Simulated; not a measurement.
# MnSe (F-43m): the cell at rest

Task: relax MnSe (F-43m) tightly.

Method: DFT PBEsol, scalar-relativistic, plane waves, PAW; PAW set soft_1.

The database entry behind the starting cell is an old determination (1938), so it need not match the best structure at ambient conditions.

**1. The structure**

The structure is cubic, space group F-43m (No. 216). Conventional cell: a = 5.820 Å, b = 5.820 Å, c = 5.820 Å, α = 90.00°, β = 90.00°, γ = 90.00°. Mn has 4 Se at 2.52 Å nearest. Se has 4 Mn at 2.52 Å nearest. Farther neighbours and most contacts between anions are not listed.

Coordinates:

```cif
data_structure
_symmetry_space_group_name_H-M 'P 1'
_symmetry_Int_Tables_number 1
_cell_length_a 4.1154
_cell_length_b 4.1154
_cell_length_c 4.1154
_cell_angle_alpha 60.000
_cell_angle_beta 60.000
_cell_angle_gamma 60.000
_cell_volume 49.28
loop_
_atom_site_label
_atom_site_type_symbol
_atom_site_fract_x
_atom_site_fract_y
_atom_site_fract_z
_atom_site_occupancy
Mn1 Mn 0.00000 0.00000 0.00000 1
Se2 Se 0.25000 0.25000 0.25000 1
```

**2. A magnetic order at the starting cell, 2 atoms**

Phonons depend on the magnetic state, so simple orders are compared first, at the starting cell. This run starts ferromagnetic.

Input file input.yaml:

```yaml
crystal:
  lattice:
    - [0.0, 2.91, 2.91]
    - [2.91, 0.0, 2.91]
    - [2.91, 2.91, 0.0]
  atoms:
    - { symbol: Mn, position: [0.0, 0.0, 0.0], spin: 4.0 }
    - { symbol: Se, position: [0.25, 0.25, 0.25] }
kpoints:
  mp_grid: { grid: [8, 8, 8] }
hamiltonian:
  xc: pbesol
  pseudopotentials: { kind: paw, paw: { folder: soft_1 }, xc_functional: pbe }
scf:
  occupations: { method: gaussian, width: 0.05 }
  max_iter: 100
output:
  forces: true
  stress: true
  eigenvalues: true
  populations: true
magnetization:
  spin_polarized: true
```

The run is started by

```sh
$ dft run input.yaml --threads 4 --pin off --max-ram 10240MiB --backend cpu --events-out ev --progress --plain --runs-dir out
```

Numbers of over 12 decimals in the logs are rounded to 6 here.

Output:

```text
Engine: dft, aarch64-unknown-linux-gnu
Pseudopotentials: kind: paw
Pseudopotential: Mn, paw, valence charge 15, recommended cutoff 420 eV (normal), soft_1/Mn.paw
Pseudopotential: Se, paw, valence charge 16, recommended cutoff 420 eV (normal), soft_1/Se.paw
Functional definition: PBEsol
  exchange = pbesol_x
  correlation = pbesol_c
[...]
k-point 2 ↑: bands = [... 12 lower, 3.3600, 4.6577, 4.6577, 6.0652, 7.7042, 7.7042, 10.1115, 13.5200, ... 2 higher]
  k-point 28 ↓: bands = [... 12 lower, 4.6781, 7.8843, 8.4265, 8.9075, 9.1514, 9.6373, 13.6522, 14.8813, ... 2 higher]
--- Löwdin populations: 2 sites ---
  site symbol       q [e]    m [muB]
     0     Mn     13.9866     4.5541
     1     Se     16.8457     0.2378
  spilling = 0.005410 (of n_electrons = 31.000000)
[key lines of the parts left out:]
SCF converged after 10 iterations
Magnetization: 4.8789 μB (17.9395 up, 13.0605 down)
Free energy (F): -9293.275161 eV
Fermi energy:    7.906058 eV
P = ⅓ Tr σ = -0.2730 GPa (-2.730 kbar)
```

Elapsed: 2.7 s, on 4 threads of Arm Neoverse V1, shared host; peak memory 0.38 GiB.

This step gave:

| Property | Result |
| --- | --- |
| magnetization | 4.879 μB |
| absolute magnetization | 4.879 μB |
| site moments | 4.187, 0.08395 μB |
| pressure | -0.2730 GPa |
| volume per atom | 24.64 Å³ |
| gap on the k-mesh | 0 eV |

The cell carries a net spin moment of 4.88 μB and an absolute one of 4.88 μB.

**3. A magnetic order at the starting cell, 4 atoms**

Phonons depend on the magnetic state, so simple orders are compared first, at the starting cell. This run starts antiferromagnetic, q = (0.5, 0.5, 0.5).

System of this step: MnSe (F-43m). It takes space group F-43m (No. 216, cubic). The conventional cell has a = 5.820 Å, b = 5.820 Å, c = 5.820 Å, α = 90.00°, β = 90.00°, γ = 90.00°. Nearest to Mn lie 4 Se at 2.52 Å. Nearest to Se lie 4 Mn at 2.52 Å. Farther neighbours and most contacts between anions are not listed.

input.yaml, the sections that differ from step 2:

```yaml
crystal:
  lattice:
    - [2.91, 0.0, -2.91]
    - [2.91, -2.91, 0.0]
    - [-2.91, -2.91, -5.82]
  atoms:
    - { symbol: Mn, position: [0.0, 0.5, 0.5], spin: -4.0 }
    - { symbol: Mn, position: [0.0, 0.0, 0.0], spin: 4.0 }
    - { symbol: Se, position: [0.25, 0.375, 0.125] }
    - { symbol: Se, position: [0.25, 0.875, 0.625] }
kpoints:
  mp_grid: { grid: [9, 9, 9] }
# hamiltonian, scf, output, magnetization: as in step 2
```

Output:

```text
[...]
Crystal: 4 atoms, lattice volume = 98.569 Å³
Basis set: ecut = 420 eV, 1901 PW (Γ), exchange–correlation on 60×60×96 points (8 copies of the dense FFT grid, shifted against one another)
Bands: 42, of which v1, the nominal top of the filled ones, is band 31 counted from 1 (30 counted from 0)
Symmetry: 6 space group operations
[...]
k-point 84 ↓: bands = [... 27 lower, 5.2111, 5.6155, 5.8576, 5.9598, 8.2205, 8.6702, 8.9989, 9.0851, ... 7 higher]
--- Löwdin populations: 4 sites ---
  site symbol       q [e]    m [muB]
     0     Mn     14.0373    -4.4266
     1     Mn     14.0373     4.4266
     2     Se     16.8062     0.1119
     3     Se     16.8062    -0.1119
  spilling = 0.005047 (of n_electrons = 62.000000)
[key lines of the parts left out:]
SCF converged after 11 iterations
Magnetization: 0.0000 μB (31.0000 up, 31.0000 down)
Free energy (F): -18586.941851 eV
Fermi energy:    7.874040 eV
P = ⅓ Tr σ = -2.4249 GPa (-24.249 kbar)
```

It took 15 s on 4 threads; peak memory 0.7 GiB.

This step gave:

```
absolute magnetization : 9.154 μB
site moments           : -4.061, 4.061, 0.04052, -0.04052 μB
pressure               : -2.425 GPa
gap on the k-mesh      : 0.6874 eV
gap by spin            : 0.6874, 0.6874 eV
direct gap on mesh     : 1.262 eV
```

At this level the gap is 0.69 eV on the k-mesh of the self-consistent run, which can miss the band edges. The cell carries a net spin moment of 0.00 μB and an absolute one of 9.15 μB, so the moments cancel.

**4. A magnetic order at the starting cell, 4 atoms (run 2)**

Phonons depend on the magnetic state, so simple orders are compared first, at the starting cell. This run starts antiferromagnetic, q = (0.5, 0.5, 0).

input.yaml, the sections that differ from step 3:

```yaml
crystal:
  lattice:
    - [2.91, -2.91, 0.0]
    - [-2.91, -2.91, 0.0]
    - [0.0, 0.0, -5.82]
  atoms:
    - { symbol: Mn, position: [0.5, 0.5, 0.5], spin: -4.0 }
    - { symbol: Mn, position: [0.0, 0.0, 0.0], spin: 4.0 }
    - { symbol: Se, position: [0.5, 0.0, 0.25] }
    - { symbol: Se, position: [0.0, 0.5, 0.75] }
kpoints:
  mp_grid: { grid: [8, 8, 6] }
# hamiltonian, scf, output, magnetization: as in step 3
```

Output:

```text
[...]
Crystal: 4 atoms, lattice volume = 98.569 Å³
Basis set: ecut = 420 eV, 1923 PW (Γ), exchange–correlation on 60×60×80 points (8 copies of the dense FFT grid, shifted against one another)
Bands: 42, of which v1, the nominal top of the filled ones, is band 31 counted from 1 (30 counted from 0)
Symmetry: 8 space group operations
[...]
k-point 59 ↓: bands = [... 27 lower, 5.1468, 5.1468, 5.2996, 5.7666, 8.5083, 8.5083, 8.8931, 8.8944, ... 7 higher]
--- Löwdin populations: 4 sites ---
  site symbol       q [e]    m [muB]
     0     Mn     14.0531    -4.3827
     1     Mn     14.0531     4.3827
     2     Se     16.7919    -0.0000
     3     Se     16.7919    -0.0000
  spilling = 0.005002 (of n_electrons = 62.000000)
[key lines of the parts left out:]
SCF converged after 11 iterations
Magnetization: 0.0000 μB (31.0000 up, 31.0000 down)
Free energy (F): -18587.053390 eV
Fermi energy:    7.708532 eV
P = ⅓ Tr σ = -3.1566 GPa (-31.566 kbar)
```

The job ended after 11 s (4 threads; peak memory 0.59 GiB; 41 s of CPU time).

The cell carries a net spin moment of 0.00 μB and an absolute one of 8.98 μB, so the moments cancel.

**5. The orders compared**

An antiferromagnetic start is carried into the relaxation if it ends more than 3 meV per atom below the ferromagnetic start.

This step gave:

```yaml
start_carried_on: antiferromagnetic, q = (0.5, 0.5, 0)
```

Orders, by row:

| starting order | atoms | energy from the first start (meV/atom) | largest moment (μB) | gap on mesh (eV) | net moment of the cell (μB) | order kept |
| --- | --- | --- | --- | --- | --- | --- |
| ferromagnetic | 2 | 0 | 4.19 | 0 | 4.88 | yes |
| antiferromagnetic, q = (0.5, 0.5, 0.5) | 4 | -98.3 | 4.06 | 0.69 | 0 | yes |
| antiferromagnetic, q = (0.5, 0.5, 0) | 4 | -126.1 | 4.02 | 1.24 | 0 | yes |

The start carried on is the antiferromagnetic, q = (0.5, 0.5, 0) one.

**6. Probe on a coarse mesh**

First a cheap look: the gap decides the mesh and the occupations, the pressure tells how far the cell has to move.

input.yaml, as its differences from that of step 4:

```diff
@@ -11,3 +11,3 @@
 kpoints:
-  mp_grid: { grid: [8, 8, 6] }
+  mp_grid: { grid: [4, 4, 4] }
 hamiltonian:
@@ -16,4 +16,4 @@
 scf:
-  occupations: { method: gaussian, width: 0.05 }
-  max_iter: 100
+  occupations: { method: gaussian, width: 0.1 }
+  lower_state_search: "off"
 output:
```

Output:

```text
[...]
Crystal: 4 atoms, lattice volume = 98.569 Å³
Basis set: ecut = 420 eV, 1923 PW (Γ), exchange–correlation on 60×60×80 points (8 copies of the dense FFT grid, shifted against one another)
Bands: 42, of which v1, the nominal top of the filled ones, is band 31 counted from 1 (30 counted from 0)
Symmetry: 8 space group operations
[...]
k-point 17 ↓: bands = [... 27 lower, 5.1509, 5.1509, 5.3045, 5.7732, 8.5110, 8.5110, 8.8966, 8.8976, ... 7 higher]
--- Löwdin populations: 4 sites ---
  site symbol       q [e]    m [muB]
     0     Mn     14.0534    -4.3797
     1     Mn     14.0534     4.3797
     2     Se     16.7924     0.0000
     3     Se     16.7924     0.0000
  spilling = 0.004972 (of n_electrons = 62.000000)
[key lines of the parts left out:]
SCF converged after 11 iterations
Magnetization: 0.0000 μB (31.0000 up, 31.0000 down)
Free energy (F): -18587.040262 eV
Fermi energy:    7.736001 eV
P = ⅓ Tr σ = -3.1532 GPa (-31.532 kbar)
```

The job ended after 3 s (4 threads; peak memory 0.43 GiB).

A gap read on the k-mesh alone can miss the band edges.

This step gave:

- absolute magnetization: 8.970 μB
- site moments: -4.016, 4.016, 4.71e-16, -4.29e-16 μB
- pressure: -3.153 GPa
- gap on the k-mesh: 1.286 eV
- gap by spin: 1.286, 1.286 eV
- direct gap on mesh: 1.548 eV

The coarse mesh shows a gap of 1.29 eV and a pressure of -3.2 GPa.

[end of part 1 of 3]

[Logs are printed without paths, hosts, clocks, repeated set-up lines and the standing remarks that a program may print on its own settings, such as how far it seeks lower states.]

[Hosts, paths, dates, database ids (printed as entryN), source tags and the programs' standing remarks are cut or masked in the printed files.]
